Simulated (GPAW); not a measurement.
# K K-edge XANES of K3ClO (Pm)

What does one-electron theory with a core hole give for the K K edge of K3ClO (Pm)?

Main program and level: GPAW 26.7.0; X-ray absorption from dipole matrix elements to empty bands, plane-wave PAW LDA.

Report form: the programs' logs are mostly left out.

## (1) The starting structure

It takes space group Pm (No. 6, monoclinic). Conventional cell: a = 5.144 Å, b = 5.137 Å, c = 5.147 Å, α = 90.00°, β = 90.46°, γ = 90.00°. Nearest to K lie 2 O at 2.57 to 2.59 Å and 7 K at 3.46 to 3.69 Å and 4 Cl at 3.54 to 3.74 Å. K has 2 O at 2.57 Å and 4 Cl at 3.52 to 3.79 Å and 8 K at 3.53 to 3.76 Å nearest. Nearest to K lie 2 O at 2.58 Å and 8 K at 3.46 to 3.85 Å and 4 Cl at 3.48 to 3.79 Å. Cl has 12 K at 3.48 to 3.79 Å nearest. Nearest to O lie 6 K at 2.57 to 2.59 Å. Farther neighbours and most contacts between anions are not listed.

Structure file:

```cif
data_structure
_symmetry_space_group_name_H-M 'P 1'
_symmetry_Int_Tables_number 1
_cell_length_a 5.1439
_cell_length_b 5.1368
_cell_length_c 5.1467
_cell_angle_alpha 90.000
_cell_angle_beta 90.456
_cell_angle_gamma 90.000
_cell_volume 135.99
loop_
_atom_site_label
_atom_site_type_symbol
_atom_site_fract_x
_atom_site_fract_y
_atom_site_fract_z
_atom_site_occupancy
K1 K 0.51601 0.00000 0.02906 1
K2 K 0.00298 0.50000 0.96900 1
K3 K 0.04091 0.00000 0.50022 1
Cl4 Cl 0.49838 0.50000 0.50161 1
O5 O 0.01403 0.00000 0.00011 1
```

## (2) The field without a hole

The ground state comes first: it tells whether the system has a gap, which decides how the excited electron is treated.

The input, scf.py:

```python
import numpy as np
from ase import Atoms
from ase.parallel import parprint, paropen
from gpaw import GPAW, PW, FermiDirac, Mixer, MixerDif, setup_paths
from gpaw.test import gen
setup_paths.insert(0, '.')
gen('K', name='nch1s', xcname='LDA', corehole=(1, 0, 0), write_xml=True)
from gpaw.mpi import world
world.barrier()

atoms = Atoms('K3ClO',
    cell=[[5.14394718, 0, 0],
     [0, 5.13676547, 0],
     [-0.0409568, 0, 5.14652504]],
    scaled_positions=[[0.51601, 0, 0.02905632],
     [0.00297589, 0.5, 0.96900341],
     [0.04090824, 0, 0.50022143],
     [0.49837712, 0.5, 0.5016102],
     [0.01403075, 0, 0.00010864]],
    pbc=True)
atoms.calc = calc = GPAW(legacy_gpaw=True, mode=PW(500, force_complex_dtype=True), xc='LDA', setups={0: 'nch1s'},
    kpts={'size': (5, 5, 5), 'gamma': True}, occupations=FermiDirac(0.05),
    charge=0, mixer=Mixer(0.1, 5, 50), maxiter=150,
    convergence={'density': 0.0001, 'eigenstates': 1e-6}, txt='scf.txt')
energy = atoms.get_potential_energy() + calc.get_reference_energy()
ef = calc.get_fermi_level()
out = dict(energy=energy, fermi=ef, forces=atoms.get_forces().tolist())
parprint(f'all-electron energy {energy:.4f} eV, Fermi level {ef:.4f} eV')
ev = np.array([[calc.get_eigenvalues(k, s) for k in range(len(calc.get_ibz_k_points()))] for s in range(calc.get_number_of_spins())])
out['homo'], out['lumo'], out['counts'] = ev[ev < ef].max(), ev[ev > ef].min(), sorted(set((ev < ef).sum((0, 2)).tolist()))
out['filled'] = (ev[:, 0] < ef).sum(1).tolist()
import json
with paropen('out.json', 'w') as f:
    json.dump(out, f)
```

The run is started by

```bash
> OMP_NUM_THREADS=1 mpirun -n 4 gpaw python scf.py
```

Run time: 17 s. Hardware: 4 MPI ranks of Arm Neoverse V2, shared host; peak memory 0.21 GiB.

The mesh shows a gap of 0.85 eV, so the hole is first treated in a charged cell, without the excited electron.

## (3) Spectrum without a core hole, K atom 1

Without a hole the spectrum is the empty density of states of the right symmetry on the absorber, weighted by matrix elements. It needs only the small cell and serves as the baseline. The data set with a hole of occupation 0 only carries the core orbital.

The absorber has 1 O at 2.57 Å and 1 O at 2.59 Å (linear, site symmetry m).

The input, xas.py:

```python
import numpy as np
from ase import Atoms
from ase.parallel import parprint, paropen
from gpaw import GPAW, PW, FermiDirac, Mixer, MixerDif, setup_paths
from gpaw.test import gen
setup_paths.insert(0, '.')
gen('K', name='nch1s', xcname='LDA', corehole=(1, 0, 0), write_xml=True)
from gpaw.mpi import world
world.barrier()

atoms = Atoms('K3ClO',
    cell=[[5.14394718, 0, 0],
     [0, 5.13676547, 0],
     [-0.0409568, 0, 5.14652504]],
    scaled_positions=[[0.51601, 0, 0.02905632],
     [0.00297589, 0.5, 0.96900341],
     [0.04090824, 0, 0.50022143],
     [0.49837712, 0.5, 0.5016102],
     [0.01403075, 0, 0.00010864]],
    pbc=True)
atoms.calc = calc = GPAW(legacy_gpaw=True, mode=PW(500, force_complex_dtype=True), xc='LDA', setups={0: 'nch1s'},
    kpts={'size': (5, 5, 5), 'gamma': True}, occupations=FermiDirac(0.02),
    charge=0, mixer=Mixer(0.1, 5, 50), maxiter=150,
    convergence={'density': 0.0001, 'eigenstates': 1e-6}, txt='scf.txt')
energy = atoms.get_potential_energy() + calc.get_reference_energy()
ef = calc.get_fermi_level()
out = dict(energy=energy, fermi=ef, forces=atoms.get_forces().tolist())
parprint(f'all-electron energy {energy:.4f} eV, Fermi level {ef:.4f} eV')
ev = np.array([[calc.get_eigenvalues(k, s) for k in range(len(calc.get_ibz_k_points()))] for s in range(calc.get_number_of_spins())])
out['homo'], out['lumo'], out['counts'] = ev[ev < ef].max(), ev[ev > ef].min(), sorted(set((ev < ef).sum((0, 2)).tolist()))
out['filled'] = (ev[:, 0] < ef).sum(1).tolist()

from ase.units import Ha
from gpaw.xas import dipole_matrix_elements
nb = int(calc.get_number_of_electrons() / 2) + 84
top, nb = nb, nb + 8 + nb // 12
nscf = calc.fixed_density(kpts={'size': (3, 3, 3), 'gamma': True}, nbands=nb,
    convergence={'bands': top, 'eigenstates': 1e-5}, maxiter=60, txt='nscf.txt')
cell = atoms.cell.array
ops = [cell.T @ U.T @ np.linalg.inv(cell.T) for U in nscf.wfs.kd.symmetry.op_scc]
filled = [20]  # bands filled in the ground state, by spin
E = np.arange(-25, 34, 0.1)
fwhm = np.interp(E, [4, 25], [0.9, 3.5])
Y, X, zero, highest = 0, 0, 1e9, 1e9
for spin in range(nscf.get_number_of_spins()):
    wfs = nscf.wfs
    A = dipole_matrix_elements(wfs.setups[0])
    eps = np.zeros((wfs.kd.nibzkpts, nb))
    d = np.zeros((3, A.shape[1], wfs.kd.nibzkpts, nb), complex)
    for kpt in wfs.kpt_u:
        if kpt.s == spin and 0 in kpt.P_ani:
            eps[kpt.k] = kpt.eps_n * Ha
            d[:, :, kpt.k] = (kpt.weight * wfs.nspins / 2) ** 0.5 * np.inner(A, kpt.P_ani[0])
    world.sum(eps)
    world.sum(d)
    T = np.einsum('amkn,bmkn->abkn', d, d.conj()).real
    T = sum(np.einsum('ai,ijkn,bj->abkn', R, T, R) for R in ops) / len(ops)
    empty = np.ones_like(eps, bool) & (np.arange(nb) >= filled[spin])
    zero, highest = min(zero, eps[empty].min()), min(highest, eps[:, top - 1].min())
    lines = [(eps, T, empty)] if spin == 0 else lines + [(eps, T, empty)]
for eps, T, empty in lines:
    f = np.einsum('aakn->akn', T).reshape(3, -1)
    x = eps.ravel() - zero
    w = np.interp(x, E, fwhm) / 2.35482
    g = np.exp(-0.5 * ((E[:, None] - x) / w) ** 2) / (w * (2 * np.pi) ** 0.5)
    Y = Y + (f * empty.ravel()) @ g.T
    X = X + (f * ~empty.ravel()) @ g.T
out.update(E=E.round(2).tolist(), xas=Y.tolist(), xes=X.tolist(), zero=zero, valid=highest - zero, nk=len(eps), nb=nb)
for i in range(0, len(E), 10):
    parprint(f'{E[i]:7.2f}', *(f'{v:10.3e}' for v in Y[:, i]))
import json
with paropen('out.json', 'w') as f:
    json.dump(out, f)
```

The run is started by

```bash
> OMP_NUM_THREADS=1 mpirun -n 4 gpaw python xas.py
```

The job ended after 35 s (4 MPI ranks; peak memory 0.26 GiB).

The K K spectrum, K atom 1, no core hole (energy from the lowest empty level; intensity scaled to a mean of 1 over the first 20 eV; polarised curves are means over the symmetry-equivalent atoms):

```tsv
E (eV)	isotropic	ε ∥ x	ε ∥ y	ε ∥ z
-2.0	0.00	0.00	0.00	0.00
-1.0	0.00	0.00	0.00	0.00
0.0	0.00	0.00	0.00	0.00
1.0	0.10	0.04	0.12	0.12
2.0	0.39	0.15	0.51	0.51
3.0	0.63	0.14	0.86	0.88
4.0	1.35	0.43	1.86	1.77
5.0	1.28	0.65	1.52	1.65
6.0	1.22	1.28	1.20	1.18
7.0	0.61	0.59	0.62	0.63
8.0	0.64	0.48	0.74	0.71
9.0	0.69	0.23	0.92	0.91
10.0	0.67	0.14	0.94	0.94
11.0	0.72	0.39	0.89	0.88
12.0	0.83	1.00	0.74	0.76
13.0	1.24	1.68	1.03	1.00
14.0	1.61	1.98	1.42	1.43
15.0	1.82	2.23	1.63	1.60
16.0	1.85	2.19	1.70	1.66
17.0	1.67	1.84	1.61	1.57
18.0	1.23	1.35	1.16	1.17
19.0	0.92	1.04	0.82	0.88
20.0	1.03	1.24	0.89	0.96
21.0	1.19	1.47	1.02	1.08
22.0	1.04	1.31	0.89	0.93
23.0	0.86	1.00	0.78	0.80
24.0	0.91	0.85	0.94	0.95
25.0	1.09	0.85	1.23	1.19
26.0	1.21	0.91	1.39	1.31
27.0	1.21	0.99	1.36	1.27
28.0	1.19	1.09	1.29	1.20
29.0	1.25	1.20	1.30	1.25
30.0	1.33	1.30	1.35	1.36
31.0	1.32	1.25	1.31	1.40
```

Main maxima below 30 eV (height): 4.4 eV (1.77), 5.8 eV (1.26), 8.6 eV (0.72), 15.7 eV (1.86) and 21.0 eV (1.19). A K edge sees empty p states on the absorber.

The same matrix elements for filled bands give the K K emission of K atom 1 (ground-state approximation; energy from the lowest empty level, largest value 1):

```tsv
E (eV)	emission
-24.00	0.00
-23.25	0.00
-22.50	0.00
-21.75	0.00
-21.00	0.00
-20.25	0.00
-19.50	0.00
-18.75	0.00
-18.00	0.00
-17.25	0.00
-16.50	0.01
-15.75	0.03
-15.00	0.18
-14.25	0.98
-13.50	0.42
-12.75	0.05
-12.00	0.00
-11.25	0.00
-10.50	0.00
-9.75	0.00
-9.00	0.00
-8.25	0.00
-7.50	0.00
-6.75	0.00
-6.00	0.00
-5.25	0.00
-4.50	0.00
-3.75	0.00
-3.00	0.00
-2.25	0.00
-1.50	0.01
-0.75	0.01
0.00	0.00
0.75	0.00
1.50	0.00
2.25	0.00
3.00	0.00
```

Emission maxima: -14.2 eV (1.00).

## (4) Spectrum without a core hole, K atom 2

The absorber has 2 O at 2.57 Å (linear, site symmetry m).

xas.py, as its differences from that of step 3:

```diff
@@ -20,3 +20,3 @@
     pbc=True)
-atoms.calc = calc = GPAW(legacy_gpaw=True, mode=PW(500, force_complex_dtype=True), xc='LDA', setups={0: 'nch1s'},
+atoms.calc = calc = GPAW(legacy_gpaw=True, mode=PW(500, force_complex_dtype=True), xc='LDA', setups={1: 'nch1s'},
     kpts={'size': (5, 5, 5), 'gamma': True}, occupations=FermiDirac(0.02),
@@ -46,3 +46,3 @@
     wfs = nscf.wfs
-    A = dipole_matrix_elements(wfs.setups[0])
+    A = dipole_matrix_elements(wfs.setups[1])
     eps = np.zeros((wfs.kd.nibzkpts, nb))
@@ -50,5 +50,5 @@
     for kpt in wfs.kpt_u:
-        if kpt.s == spin and 0 in kpt.P_ani:
+        if kpt.s == spin and 1 in kpt.P_ani:
             eps[kpt.k] = kpt.eps_n * Ha
-            d[:, :, kpt.k] = (kpt.weight * wfs.nspins / 2) ** 0.5 * np.inner(A, kpt.P_ani[0])
+            d[:, :, kpt.k] = (kpt.weight * wfs.nspins / 2) ** 0.5 * np.inner(A, kpt.P_ani[1])
     world.sum(eps)
```

Wall time 35 s (4 MPI ranks); peak memory 0.26 GiB; 2.3 min of CPU time.

The K K spectrum, K atom 2, no core hole (energy from the lowest empty level; intensity scaled to a mean of 1 over the first 20 eV; polarised curves are means over the symmetry-equivalent atoms):

```tsv
E (eV)	isotropic	ε ∥ x	ε ∥ y	ε ∥ z
-2.0	0.00	0.00	0.00	0.00
-1.4	0.00	0.00	0.00	0.00
-0.8	0.00	0.00	0.00	0.00
-0.2	0.00	0.00	0.00	0.00
0.4	0.02	0.02	0.01	0.02
1.0	0.10	0.12	0.04	0.12
1.6	0.27	0.35	0.11	0.35
2.2	0.41	0.53	0.15	0.54
2.8	0.55	0.74	0.13	0.77
3.4	0.71	0.98	0.18	0.97
4.0	1.34	1.82	0.44	1.76
4.6	1.65	2.15	0.63	2.17
5.2	1.19	1.37	0.76	1.45
5.8	1.25	1.26	1.21	1.27
6.4	0.98	0.94	1.09	0.91
7.0	0.63	0.65	0.58	0.65
7.6	0.56	0.59	0.50	0.58
8.2	0.67	0.81	0.42	0.80
8.8	0.70	0.93	0.25	0.92
9.4	0.65	0.91	0.14	0.90
10.0	0.68	0.97	0.14	0.94
10.6	0.73	0.98	0.26	0.94
11.2	0.73	0.84	0.49	0.86
11.8	0.79	0.73	0.85	0.78
12.4	0.98	0.82	1.28	0.84
13.0	1.24	1.04	1.65	1.04
13.6	1.48	1.28	1.87	1.28
14.2	1.68	1.49	2.07	1.49
14.8	1.82	1.61	2.26	1.59
15.4	1.87	1.66	2.33	1.62
16.0	1.86	1.70	2.21	1.66
16.6	1.78	1.69	1.98	1.66
17.2	1.59	1.53	1.72	1.53
17.8	1.31	1.25	1.42	1.27
18.4	1.04	0.97	1.15	1.00
19.0	0.90	0.82	1.03	0.85
19.6	0.93	0.83	1.12	0.86
20.2	1.07	0.94	1.32	0.96
20.8	1.19	1.03	1.47	1.05
21.4	1.17	1.01	1.47	1.04
22.0	1.06	0.91	1.32	0.94
22.6	0.93	0.81	1.12	0.84
23.2	0.87	0.81	0.96	0.84
23.8	0.90	0.90	0.86	0.92
24.4	0.99	1.06	0.84	1.07
25.0	1.10	1.22	0.86	1.21
25.6	1.17	1.33	0.89	1.30
26.2	1.21	1.36	0.94	1.33
26.8	1.21	1.34	0.98	1.29
27.4	1.19	1.30	1.04	1.24
28.0	1.19	1.28	1.10	1.21
28.6	1.22	1.29	1.17	1.22
29.2	1.28	1.33	1.24	1.27
29.8	1.33	1.36	1.30	1.34
30.4	1.36	1.37	1.32	1.39
31.0	1.33	1.34	1.27	1.40
```

Main maxima below 30 eV (height): 4.4 eV (1.76), 5.8 eV (1.25), 8.6 eV (0.71), 15.6 eV (1.87) and 21.0 eV (1.20). 

The same matrix elements for filled bands give the K K emission of K atom 2 (ground-state approximation; energy from the lowest empty level, largest value 1):

```tsv
E (eV)	emission
-24.00	0.00
-23.25	0.00
-22.50	0.00
-21.75	0.00
-21.00	0.00
-20.25	0.00
-19.50	0.00
-18.75	0.00
-18.00	0.00
-17.25	0.00
-16.50	0.01
-15.75	0.03
-15.00	0.17
-14.25	0.97
-13.50	0.43
-12.75	0.06
-12.00	0.00
-11.25	0.00
-10.50	0.00
-9.75	0.00
-9.00	0.00
-8.25	0.00
-7.50	0.00
-6.75	0.00
-6.00	0.00
-5.25	0.00
-4.50	0.00
-3.75	0.00
-3.00	0.00
-2.25	0.00
-1.50	0.01
-0.75	0.01
0.00	0.00
0.75	0.00
1.50	0.00
2.25	0.00
3.00	0.00
```

Emission maxima: -14.2 eV (1.00).

## (5) Reference energy of the supercell

The photon energy needs a difference of total energies, so the cell and mesh of the coming hole run are first run without a hole.

scf.py, as its differences from that of step 2:

```diff
@@ -10,14 +10,19 @@
 
-atoms = Atoms('K3ClO',
-    cell=[[5.14394718, 0, 0],
-     [0, 5.13676547, 0],
-     [-0.0409568, 0, 5.14652504]],
-    scaled_positions=[[0.51601, 0, 0.02905632],
-     [0.00297589, 0.5, 0.96900341],
-     [0.04090824, 0, 0.50022143],
-     [0.49837712, 0.5, 0.5016102],
-     [0.01403075, 0, 0.00010864]],
+atoms = Atoms('K6Cl2O2',
+    cell=[[5.10299038, 0, 5.14652504],
+     [-5.14394718, 5.13676547, 0],
+     [-5.14394718, -5.13676547, 0]],
+    scaled_positions=[[0.02905632, 0.75652316, 0.75652316],
+     [0.02905632, 0.25652316, 0.25652316],
+     [0.96900341, 0.73301376, 0.23301376],
+     [0.96900341, 0.23301376, 0.73301376],
+     [0.50022143, 0.22965659, 0.22965659],
+     [0.50022143, 0.7296566, 0.7296566],
+     [0.5016102, 0.25161654, 0.75161654],
+     [0.5016102, 0.75161654, 0.25161654],
+     [0.00010864, 0.99303895, 0.99303895],
+     [0.00010864, 0.49303895, 0.49303895]],
     pbc=True)
 atoms.calc = calc = GPAW(legacy_gpaw=True, mode=PW(500, force_complex_dtype=True), xc='LDA', setups={0: 'nch1s'},
-    kpts={'size': (5, 5, 5), 'gamma': True}, occupations=FermiDirac(0.05),
+    kpts={'size': (3, 2, 2), 'gamma': True}, occupations=FermiDirac(0.02),
     charge=0, mixer=Mixer(0.1, 5, 50), maxiter=150,
```

The run is started by

```bash
> OMP_NUM_THREADS=1 mpirun -n 4 gpaw python scf.py
```

Wall time 15 s (4 MPI ranks); peak memory 0.24 GiB.

Reference energy: -127176.123 eV with the cores included.

## (6) Spectrum with FCH, K atom 1

The holes are 7.2 Å apart. In GPAW the data set carries the hole's charge, so charge=0 means a charged cell and charge=-1 a neutral one. The excited electron is left out and a uniform background balances the charge. After the field has converged, empty bands are computed with the density fixed and the dipole matrix elements are summed.

xas.py, as its differences from that of step 4:

```diff
@@ -6,3 +6,3 @@
 setup_paths.insert(0, '.')
-gen('K', name='nch1s', xcname='LDA', corehole=(1, 0, 0), write_xml=True)
+gen('K', name='fch1s', xcname='LDA', corehole=(1, 0, 1), write_xml=True)
 from gpaw.mpi import world
@@ -10,14 +10,19 @@
 
-atoms = Atoms('K3ClO',
-    cell=[[5.14394718, 0, 0],
-     [0, 5.13676547, 0],
-     [-0.0409568, 0, 5.14652504]],
-    scaled_positions=[[0.51601, 0, 0.02905632],
-     [0.00297589, 0.5, 0.96900341],
-     [0.04090824, 0, 0.50022143],
-     [0.49837712, 0.5, 0.5016102],
-     [0.01403075, 0, 0.00010864]],
+atoms = Atoms('K6Cl2O2',
+    cell=[[5.10299038, 0, 5.14652504],
+     [-5.14394718, 5.13676547, 0],
+     [-5.14394718, -5.13676547, 0]],
+    scaled_positions=[[0.02905632, 0.75652316, 0.75652316],
+     [0.02905632, 0.25652316, 0.25652316],
+     [0.96900341, 0.73301376, 0.23301376],
+     [0.96900341, 0.23301376, 0.73301376],
+     [0.50022143, 0.22965659, 0.22965659],
+     [0.50022143, 0.7296566, 0.7296566],
+     [0.5016102, 0.25161654, 0.75161654],
+     [0.5016102, 0.75161654, 0.25161654],
+     [0.00010864, 0.99303895, 0.99303895],
+     [0.00010864, 0.49303895, 0.49303895]],
     pbc=True)
-atoms.calc = calc = GPAW(legacy_gpaw=True, mode=PW(500, force_complex_dtype=True), xc='LDA', setups={1: 'nch1s'},
-    kpts={'size': (5, 5, 5), 'gamma': True}, occupations=FermiDirac(0.02),
+atoms.calc = calc = GPAW(legacy_gpaw=True, mode=PW(500, force_complex_dtype=True), xc='LDA', setups={0: 'fch1s'},
+    kpts={'size': (3, 2, 2), 'gamma': True}, occupations=FermiDirac(0.02),
     charge=0, mixer=Mixer(0.1, 5, 50), maxiter=150,
@@ -34,3 +39,3 @@
 from gpaw.xas import dipole_matrix_elements
-nb = int(calc.get_number_of_electrons() / 2) + 84
+nb = int(calc.get_number_of_electrons() / 2) + 164
 top, nb = nb, nb + 8 + nb // 12
@@ -40,4 +45,4 @@
 ops = [cell.T @ U.T @ np.linalg.inv(cell.T) for U in nscf.wfs.kd.symmetry.op_scc]
-filled = [20]  # bands filled in the ground state, by spin
-E = np.arange(-25, 34, 0.1)
+filled = [40]  # bands filled in the ground state, by spin
+E = np.arange(-6, 34, 0.1)
 fwhm = np.interp(E, [4, 25], [0.9, 3.5])
@@ -46,3 +51,3 @@
     wfs = nscf.wfs
-    A = dipole_matrix_elements(wfs.setups[1])
+    A = dipole_matrix_elements(wfs.setups[0])
     eps = np.zeros((wfs.kd.nibzkpts, nb))
@@ -50,5 +55,5 @@
     for kpt in wfs.kpt_u:
-        if kpt.s == spin and 1 in kpt.P_ani:
+        if kpt.s == spin and 0 in kpt.P_ani:
             eps[kpt.k] = kpt.eps_n * Ha
-            d[:, :, kpt.k] = (kpt.weight * wfs.nspins / 2) ** 0.5 * np.inner(A, kpt.P_ani[1])
+            d[:, :, kpt.k] = (kpt.weight * wfs.nspins / 2) ** 0.5 * np.inner(A, kpt.P_ani[0])
     world.sum(eps)
```

The run is started by

```bash
> OMP_NUM_THREADS=1 mpirun -n 4 gpaw python xas.py
```

Wall time 2.1 min (4 MPI ranks); peak memory 0.38 GiB; 8.5 min of CPU time.

The K K spectrum, K atom 1, full core hole (charged cell) (energy from the lowest empty level; intensity scaled to a mean of 1 over the first 20 eV; polarised curves are means over the symmetry-equivalent atoms):

```tsv
E (eV)	isotropic	ε ∥ x	ε ∥ y	ε ∥ z
-2.0	0.00	0.00	0.00	0.00
-1.5	0.00	0.00	0.00	0.00
-1.0	0.00	0.00	0.00	0.00
-0.5	0.00	0.00	0.00	0.00
0.0	0.00	0.00	0.01	0.01
0.5	0.04	0.01	0.05	0.05
1.0	0.11	0.02	0.15	0.15
1.5	0.26	0.02	0.38	0.38
2.0	0.61	0.07	0.88	0.89
2.5	0.77	0.17	1.07	1.08
3.0	1.07	0.22	1.47	1.52
3.5	1.62	0.36	2.25	2.27
4.0	1.70	0.52	2.33	2.26
4.5	1.49	0.75	1.88	1.83
5.0	1.33	1.21	1.34	1.44
5.5	1.09	1.44	0.89	0.94
6.0	0.89	1.15	0.77	0.76
6.5	0.69	0.87	0.60	0.59
7.0	0.46	0.58	0.41	0.41
7.5	0.42	0.45	0.40	0.41
8.0	0.56	0.47	0.61	0.59
8.5	0.72	0.41	0.90	0.84
9.0	0.75	0.28	1.01	0.95
9.5	0.68	0.23	0.91	0.89
10.0	0.68	0.33	0.85	0.87
10.5	0.79	0.59	0.88	0.90
11.0	0.92	1.01	0.87	0.88
11.5	1.05	1.52	0.82	0.82
12.0	1.23	1.99	0.85	0.84
12.5	1.45	2.34	1.02	1.00
13.0	1.68	2.54	1.26	1.24
13.5	1.85	2.59	1.48	1.48
14.0	1.91	2.44	1.64	1.63
14.5	1.81	2.13	1.66	1.65
15.0	1.63	1.78	1.56	1.54
15.5	1.42	1.50	1.40	1.38
16.0	1.26	1.30	1.26	1.23
16.5	1.14	1.16	1.14	1.12
17.0	1.04	1.06	1.03	1.03
17.5	0.96	0.98	0.94	0.96
18.0	0.90	0.92	0.86	0.91
18.5	0.85	0.88	0.81	0.87
19.0	0.83	0.86	0.78	0.84
19.5	0.82	0.85	0.77	0.83
20.0	0.82	0.87	0.77	0.82
20.5	0.83	0.89	0.78	0.81
21.0	0.83	0.90	0.78	0.80
21.5	0.82	0.89	0.77	0.79
22.0	0.80	0.85	0.77	0.79
22.5	0.80	0.79	0.80	0.82
23.0	0.82	0.73	0.86	0.87
23.5	0.86	0.68	0.96	0.95
24.0	0.92	0.66	1.06	1.03
24.5	0.97	0.67	1.15	1.09
25.0	1.01	0.69	1.20	1.12
25.5	1.03	0.72	1.23	1.14
26.0	1.05	0.77	1.24	1.15
26.5	1.07	0.82	1.24	1.16
27.0	1.10	0.88	1.24	1.17
27.5	1.13	0.94	1.24	1.19
28.0	1.15	1.00	1.23	1.20
28.5	1.15	1.04	1.20	1.20
29.0	1.13	1.06	1.15	1.18
29.5	1.09	1.05	1.08	1.13
30.0	1.03	1.02	1.01	1.07
30.5	0.97	0.97	0.93	1.01
31.0	0.91	0.91	0.87	0.95
```

Main maxima below 30 eV (height): 3.8 eV (1.74), 8.8 eV (0.75), 13.9 eV (1.91) and 28.3 eV (1.15). 

The hole costs E(hole) − E(ground) = 3607.80 eV, and the lowest empty level of the hole cell on the spectrum's mesh lies at 3.24 eV, which puts the zero at 3611.04 eV. One term is added: -19.73 eV, since the hole is spin-paired here and a spin-polarised one costs that much less in the free atom (computed apart). The photon energy is then 3591.31 eV. The tabulated edge of the element is 3608.4 eV. The functional and the charged cell's background leave an error in such absolute values: in the free atom LDA prices this hole 11.1 eV below PBE (computed apart), and PBE is itself good to a few eV.

(Part 1 of 3 ends here.)

[Logs are printed without paths, hosts, clocks, repeated set-up lines and the standing remarks that a program may print on its own settings, such as how far it seeks lower states.]

[Hosts, paths, dates, database ids (printed as entryN), source tags and the programs' standing remarks are cut or masked in the printed files.]

[Lists of maxima count a maximum above −3 eV only where it reaches 4 % of the highest in the window and stands out from its surroundings by 2 % of it (1.5 % where it reaches 55 %); shoulders and weaker maxima are passed over, and of the rest the first, up to two pre-edge ones and the few strongest are named.]
